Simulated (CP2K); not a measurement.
# Core excitations of cyclopropene, part 2 of 2

Wanted: line positions and strengths at the C K edge of cyclopropene.

CP2K 2026.2; core excitations of cyclopropene by linear-response TDDFT with core-valence separation.

So far. Step 2 (Relaxing the start structure): The optimisation converged. Bond lengths (Å): C1–C2 1.300, C1–C3 1.517, C2–C3 1.517, C–H 1.083 to 1.096. Step 4 (GW2X correction, C K edge): Against PBEh(45%) in aug-cc-pVTZ, the leading lines move by +4.49 eV (C1, to 285.49) and +4.78 eV (C3, to 289.36).

## 5. Another functional, C K edge

Level of this step: core excitations by linear-response TDDFT with core-valence separation, all-electron GAPW, PBEh(60%) (CP2K).

Changed: functional from PBEh(45%) to PBEh(60%).

The input, run.inp:

```
&GLOBAL
  PROJECT mol
  RUN_TYPE ENERGY
  PRINT_LEVEL LOW
  PREFERRED_DIAG_LIBRARY SCALAPACK
&END GLOBAL
&FORCE_EVAL
  &DFT
    BASIS_SET_FILE_NAME EMSL_BASIS_SETS
    POTENTIAL_FILE_NAME POTENTIAL
    AUTO_BASIS RI_XAS MEDIUM
    CHARGE 0
    &MGRID
      CUTOFF 300
      REL_CUTOFF 50
      NGRIDS 5
    &END MGRID
    &QS
      METHOD GAPW
    &END QS
    &POISSON
      PERIODIC NONE
      PSOLVER WAVELET
    &END POISSON
    &SCF
      SCF_GUESS ATOMIC
      EPS_SCF 1.0E-07
      MAX_SCF 60
    &END SCF
    &XC
      &XC_FUNCTIONAL
        &HYB_GGA_XC_PBEH
          _BETA 0.60
        &END HYB_GGA_XC_PBEH
      &END XC_FUNCTIONAL
      &HF
        FRACTION 0.6
        &MEMORY
          MAX_MEMORY 3600
        &END MEMORY
      &END HF
    &END XC
    &XAS_TDP
      &DONOR_STATES
        DEFINE_EXCITED BY_INDEX
        ATOM_LIST 1 3
        STATE_TYPES 1s 1s
        N_SEARCH 3
        LOCALIZE
      &END DONOR_STATES
      TAMM_DANCOFF T
      N_EXCITED 30
      GRID C 150 200
      &KERNEL
        RI_REGION 3
        &XC_FUNCTIONAL
          &HYB_GGA_XC_PBEH
            _BETA 0.60
          &END HYB_GGA_XC_PBEH
        &END XC_FUNCTIONAL
        &EXACT_EXCHANGE
          FRACTION 0.6
        &END EXACT_EXCHANGE
      &END KERNEL
    &END XAS_TDP
    &LOCALIZE
    &END LOCALIZE
  &END DFT
  &SUBSYS
    &CELL
      ABC 12 12 12
      PERIODIC NONE
    &END CELL
    &TOPOLOGY
      &CENTER_COORDINATES
      &END CENTER_COORDINATES
    &END TOPOLOGY
    &COORD
      C    -0.567730    0.673619    0.097087
      C    -0.633626   -0.613469   -0.076347
      C     0.768171   -0.037317   -0.015522
      H    -1.068949    1.623367    0.235635
      H    -1.226408   -1.512932   -0.187740
      H     1.375231   -0.190086    0.884190
      H     1.353311    0.056818   -0.937304
    &END COORD
    &KIND C
      BASIS_SET aug-cc-pVTZ
      POTENTIAL ALL
    &END KIND
    &KIND H
      BASIS_SET aug-cc-pVTZ
      POTENTIAL ALL
    &END KIND
  &END SUBSYS
&END FORCE_EVAL
```

Command:

```bash
> OMP_NUM_THREADS=2 cp2k.psmp -i run.inp -o run.out
```

Numbers of over 12 decimals in the logs are rounded to 6 here.

The program printed:

```text
 [... SCF ...]
 Total energy:                                              -116.538226
 [...]
  # Start of calculations for donor state of type 1s for atom   1 of kind C
    The following localized MO(s) have been associated with the donor state(s)
    based on the overlap with the components of a minimal STO basis:
                                             Spin   MO index     overlap(sum)
                                                1          1          1.00446
[...]
Mulliken population analysis retricted to the associated MO(s) yields:
                                                  Spin  MO index     charge
                                                     1         3      1.003
    Calculations done:
    First singlet XAS excitation energy (eV):                288.289859
  !===========================================================================!
  !     End of TDDFPT driven X-rays absorption spectroscopy calculations      !
  !===========================================================================!
 ENERGY| Total FORCE_EVAL ( QS ) energy [hartree]           -116.538226
```

Elapsed: 65 s, on 2 threads of Arm Neoverse V2, shared host; peak memory 2.9 GiB.

Against PBEh(45%) in aug-cc-pVTZ, the leading line moves by +3.91 eV, to 284.91 eV; the strength of C1's goes from 0.0528 to 0.0623. For C3 the rule picks another line of the list in the two runs, so no shift is given. The next line of C1 over the strength cut lies 4.05 eV higher, against 3.33.

## 6. Another basis, C K edge

Changed: basis from aug-cc-pVTZ to 6-31G*.

The input, run.inp:

```
&GLOBAL
  PROJECT mol
  RUN_TYPE ENERGY
  PRINT_LEVEL LOW
  PREFERRED_DIAG_LIBRARY SCALAPACK
&END GLOBAL
&FORCE_EVAL
  &DFT
    BASIS_SET_FILE_NAME EMSL_BASIS_SETS
    POTENTIAL_FILE_NAME POTENTIAL
    AUTO_BASIS RI_XAS MEDIUM
    CHARGE 0
    &MGRID
      CUTOFF 300
      REL_CUTOFF 50
      NGRIDS 5
    &END MGRID
    &QS
      METHOD GAPW
    &END QS
    &POISSON
      PERIODIC NONE
      PSOLVER WAVELET
    &END POISSON
    &SCF
      SCF_GUESS ATOMIC
      EPS_SCF 1.0E-07
      MAX_SCF 60
    &END SCF
    &XC
      &XC_FUNCTIONAL
        &HYB_GGA_XC_PBEH
          _BETA 0.45
        &END HYB_GGA_XC_PBEH
      &END XC_FUNCTIONAL
      &HF
        FRACTION 0.45
        &MEMORY
          MAX_MEMORY 3600
        &END MEMORY
      &END HF
    &END XC
    &XAS_TDP
      &DONOR_STATES
        DEFINE_EXCITED BY_INDEX
        ATOM_LIST 1 3
        STATE_TYPES 1s 1s
        N_SEARCH 3
        LOCALIZE
      &END DONOR_STATES
      TAMM_DANCOFF T
      N_EXCITED 30
      GRID C 150 200
      &KERNEL
        RI_REGION 3
        &XC_FUNCTIONAL
          &HYB_GGA_XC_PBEH
            _BETA 0.45
          &END HYB_GGA_XC_PBEH
        &END XC_FUNCTIONAL
        &EXACT_EXCHANGE
          FRACTION 0.45
        &END EXACT_EXCHANGE
      &END KERNEL
    &END XAS_TDP
    &LOCALIZE
    &END LOCALIZE
  &END DFT
  &SUBSYS
    &CELL
      ABC 12 12 12
      PERIODIC NONE
    &END CELL
    &TOPOLOGY
      &CENTER_COORDINATES
      &END CENTER_COORDINATES
    &END TOPOLOGY
    &COORD
      C    -0.567730    0.673619    0.097087
      C    -0.633626   -0.613469   -0.076347
      C     0.768171   -0.037317   -0.015522
      H    -1.068949    1.623367    0.235635
      H    -1.226408   -1.512932   -0.187740
      H     1.375231   -0.190086    0.884190
      H     1.353311    0.056818   -0.937304
    &END COORD
    &KIND C
      BASIS_SET 6-31G*
      POTENTIAL ALL
    &END KIND
    &KIND H
      BASIS_SET 6-31G*
      POTENTIAL ALL
    &END KIND
  &END SUBSYS
&END FORCE_EVAL
```

The program printed:

```text
 [... SCF ...]
 Total energy:                                              -116.483522
 [...]
  # Start of calculations for donor state of type 1s for atom   1 of kind C
    The following localized MO(s) have been associated with the donor state(s)
    based on the overlap with the components of a minimal STO basis:
                                             Spin   MO index     overlap(sum)
                                                1          1          0.99798
[...]
Mulliken population analysis retricted to the associated MO(s) yields:
                                                  Spin  MO index     charge
                                                     1         3      0.999
    Calculations done:
    First singlet XAS excitation energy (eV):                283.791242
  !===========================================================================!
  !     End of TDDFPT driven X-rays absorption spectroscopy calculations      !
  !===========================================================================!
 ENERGY| Total FORCE_EVAL ( QS ) energy [hartree]           -116.483522
```

The job ended after 19 s (2 threads; peak memory 1 GiB; 29 s of CPU time).

Against PBEh(45%) in aug-cc-pVTZ, the leading line moves by +0.37 eV, to 281.37 eV. For C3 the rule picks another line of the list in the two runs, so no shift is given. The next line of C1 over the strength cut lies 4.34 eV higher, against 3.33.

```csv
atom,energy (eV),states,"strength, one atom"
"C1 (bonded to 2 C and H), 2 alike",281.37,1,0.0515
,285.71,1,0.0209
,286.71,1,0.0434
,288.44,1,0.0067
C3 (bonded to 2 C and 2 H),285.14,1,0.0437
,286.39,1,0.0065
,286.82,1,0.0538
,287.12,1,0.0372
```

## 7. Another basis, C K edge

Changed: basis from aug-cc-pVTZ to pc-1.

The input, run.inp:

```
&GLOBAL
  PROJECT mol
  RUN_TYPE ENERGY
  PRINT_LEVEL LOW
  PREFERRED_DIAG_LIBRARY SCALAPACK
&END GLOBAL
&FORCE_EVAL
  &DFT
    BASIS_SET_FILE_NAME EMSL_BASIS_SETS
    POTENTIAL_FILE_NAME POTENTIAL
    AUTO_BASIS RI_XAS MEDIUM
    CHARGE 0
    &MGRID
      CUTOFF 300
      REL_CUTOFF 50
      NGRIDS 5
    &END MGRID
    &QS
      METHOD GAPW
    &END QS
    &POISSON
      PERIODIC NONE
      PSOLVER WAVELET
    &END POISSON
    &SCF
      SCF_GUESS ATOMIC
      EPS_SCF 1.0E-07
      MAX_SCF 60
    &END SCF
    &XC
      &XC_FUNCTIONAL
        &HYB_GGA_XC_PBEH
          _BETA 0.45
        &END HYB_GGA_XC_PBEH
      &END XC_FUNCTIONAL
      &HF
        FRACTION 0.45
        &MEMORY
          MAX_MEMORY 3600
        &END MEMORY
      &END HF
    &END XC
    &XAS_TDP
      &DONOR_STATES
        DEFINE_EXCITED BY_INDEX
        ATOM_LIST 1 3
        STATE_TYPES 1s 1s
        N_SEARCH 3
        LOCALIZE
      &END DONOR_STATES
      TAMM_DANCOFF T
      N_EXCITED 30
      GRID C 150 200
      &KERNEL
        RI_REGION 3
        &XC_FUNCTIONAL
          &HYB_GGA_XC_PBEH
            _BETA 0.45
          &END HYB_GGA_XC_PBEH
        &END XC_FUNCTIONAL
        &EXACT_EXCHANGE
          FRACTION 0.45
        &END EXACT_EXCHANGE
      &END KERNEL
    &END XAS_TDP
    &LOCALIZE
    &END LOCALIZE
  &END DFT
  &SUBSYS
    &CELL
      ABC 12 12 12
      PERIODIC NONE
    &END CELL
    &TOPOLOGY
      &CENTER_COORDINATES
      &END CENTER_COORDINATES
    &END TOPOLOGY
    &COORD
      C    -0.567730    0.673619    0.097087
      C    -0.633626   -0.613469   -0.076347
      C     0.768171   -0.037317   -0.015522
      H    -1.068949    1.623367    0.235635
      H    -1.226408   -1.512932   -0.187740
      H     1.375231   -0.190086    0.884190
      H     1.353311    0.056818   -0.937304
    &END COORD
    &KIND C
      BASIS_SET pc-1
      POTENTIAL ALL
    &END KIND
    &KIND H
      BASIS_SET pc-1
      POTENTIAL ALL
    &END KIND
  &END SUBSYS
&END FORCE_EVAL
```

The program printed:

```text
 [... SCF ...]
 Total energy:                                              -116.462067
 [...]
  # Start of calculations for donor state of type 1s for atom   1 of kind C
    The following localized MO(s) have been associated with the donor state(s)
    based on the overlap with the components of a minimal STO basis:
                                             Spin   MO index     overlap(sum)
                                                1          1          0.99787
[...]
Mulliken population analysis retricted to the associated MO(s) yields:
                                                  Spin  MO index     charge
                                                     1         3      0.999
    Calculations done:
    First singlet XAS excitation energy (eV):                283.330641
  !===========================================================================!
  !     End of TDDFPT driven X-rays absorption spectroscopy calculations      !
  !===========================================================================!
 ENERGY| Total FORCE_EVAL ( QS ) energy [hartree]           -116.462067
```

The job ended after 24 s (2 threads; peak memory 1 GiB).

Against PBEh(45%) in aug-cc-pVTZ, the leading line moves by -0.03 eV, to 280.97 eV. For C3 the rule picks another line of the list in the two runs, so no shift is given. The next line of C1 over the strength cut lies 4.05 eV higher, against 3.33.

```csv
atom,energy (eV),states,"strength, one atom"
"C1 (bonded to 2 C and H), 2 alike",280.97,1,0.0543
,285.02,1,0.0151
,285.89,1,0.0387
,286.89,1,0.0061
C3 (bonded to 2 C and 2 H),284.75,1,0.0418
,285.17,1,0.0058
,285.76,1,0.0426
,286.35,1,0.0227
```

## 8. Scalar relativity, C K edge

Changed: relativity from none to ZORA.

The input, run.inp:

```
&GLOBAL
  PROJECT mol
  RUN_TYPE ENERGY
  PRINT_LEVEL LOW
  PREFERRED_DIAG_LIBRARY SCALAPACK
&END GLOBAL
&FORCE_EVAL
  &DFT
    BASIS_SET_FILE_NAME EMSL_BASIS_SETS
    POTENTIAL_FILE_NAME POTENTIAL
    AUTO_BASIS RI_XAS MEDIUM
    CHARGE 0
    &MGRID
      CUTOFF 300
      REL_CUTOFF 50
      NGRIDS 5
    &END MGRID
    &QS
      METHOD GAPW
    &END QS
    &POISSON
      PERIODIC NONE
      PSOLVER WAVELET
    &END POISSON
    &SCF
      SCF_GUESS ATOMIC
      EPS_SCF 1.0E-07
      MAX_SCF 60
    &END SCF
    &RELATIVISTIC
      METHOD ZORA
      ZORA_TYPE MP
      TRANSFORMATION ATOM
    &END RELATIVISTIC
    &XC
      &XC_FUNCTIONAL
        &HYB_GGA_XC_PBEH
          _BETA 0.45
        &END HYB_GGA_XC_PBEH
      &END XC_FUNCTIONAL
      &HF
        FRACTION 0.45
        &MEMORY
          MAX_MEMORY 3600
        &END MEMORY
      &END HF
    &END XC
    &XAS_TDP
      &DONOR_STATES
        DEFINE_EXCITED BY_INDEX
        ATOM_LIST 1 3
        STATE_TYPES 1s 1s
        N_SEARCH 3
        LOCALIZE
      &END DONOR_STATES
      TAMM_DANCOFF T
      N_EXCITED 30
      GRID C 150 200
      &KERNEL
        RI_REGION 3
        &XC_FUNCTIONAL
          &HYB_GGA_XC_PBEH
            _BETA 0.45
          &END HYB_GGA_XC_PBEH
        &END XC_FUNCTIONAL
        &EXACT_EXCHANGE
          FRACTION 0.45
        &END EXACT_EXCHANGE
      &END KERNEL
    &END XAS_TDP
    &LOCALIZE
    &END LOCALIZE
  &END DFT
  &SUBSYS
    &CELL
      ABC 12 12 12
      PERIODIC NONE
    &END CELL
    &TOPOLOGY
      &CENTER_COORDINATES
      &END CENTER_COORDINATES
    &END TOPOLOGY
    &COORD
      C    -0.567730    0.673619    0.097087
      C    -0.633626   -0.613469   -0.076347
      C     0.768171   -0.037317   -0.015522
      H    -1.068949    1.623367    0.235635
      H    -1.226408   -1.512932   -0.187740
      H     1.375231   -0.190086    0.884190
      H     1.353311    0.056818   -0.937304
    &END COORD
    &KIND C
      BASIS_SET aug-cc-pVTZ
      POTENTIAL ALL
    &END KIND
    &KIND H
      BASIS_SET aug-cc-pVTZ
      POTENTIAL ALL
    &END KIND
  &END SUBSYS
&END FORCE_EVAL
```

The program printed:

```text
 [... SCF ...]
 Total energy:                                              -116.587701
 [...]
  # Start of calculations for donor state of type 1s for atom   1 of kind C
    The following localized MO(s) have been associated with the donor state(s)
    based on the overlap with the components of a minimal STO basis:
                                             Spin   MO index     overlap(sum)
                                                1          1          1.01488
[...]
Mulliken population analysis retricted to the associated MO(s) yields:
                                                  Spin  MO index     charge
                                                     1         3      1.008
    Calculations done:
    First singlet XAS excitation energy (eV):                283.422018
  !===========================================================================!
  !     End of TDDFPT driven X-rays absorption spectroscopy calculations      !
  !===========================================================================!
 ENERGY| Total FORCE_EVAL ( QS ) energy [hartree]           -116.587701
```

It took 65 s on 2 threads; peak memory 2.9 GiB; 2 min of CPU time.

Against PBEh(45%) in aug-cc-pVTZ, the leading lines move by +0.06 eV (C1, to 281.06) and +0.13 eV (C3, to 284.71).

## 9. The C K edge level by level

```csv
level,exact exchange (%),C1 (eV),C3 (eV)
PBEh(45%),45,281.00,284.58*
PBEh(60%),60,284.91,288.89
PBEh(45%) + GW2X,45,285.49,289.36*
```

Leading lines; a star marks one with a weaker line over the strength cut below it.

## 10. Summary of results

```yaml
c_1s_ionisation_energy_pbeh_45_gw2x: C1 290.68 and C3 290.82 eV
c_k_edge_leading_lines_pbeh_45_gw2x: C1 285.49 eV and C3 289.36 eV
```

What this shows: ZORA raises the C K line by 0.06 eV in this basis. At the C K edge the leading line of C1 moves from 281.0 eV (PBEh(45%)) to 284.9 eV (PBEh(60%)); with GW2X it lies at 285.5 eV (PBEh(45%)). At PBEh(45%) + GW2X the leading lines run from C1 (bonded to 2 C and H) to C3 (bonded to 2 C and 2 H) over 3.87 eV. Lines are vertical, at one geometry, with no vibrational structure. GW2X ionisation energies and lines can be off by 1 to 2 eV either way, and a good line position may hide errors that cancel. These values hold no scalar relativity, about 0.1 eV for C 1s. Rydberg lines, and the discretised continuum above threshold, depend on the basis and the box.

[Banner, clock and machine lines of the logs are left out without a mark of their own.]

[Logs are printed without paths, hosts, clocks, repeated set-up lines and the standing remarks that a program may print on its own settings, such as how far it seeks lower states.]

[Hosts, paths, dates, database ids (printed as entryN), source tags and the programs' standing remarks are cut or masked in the printed files.]
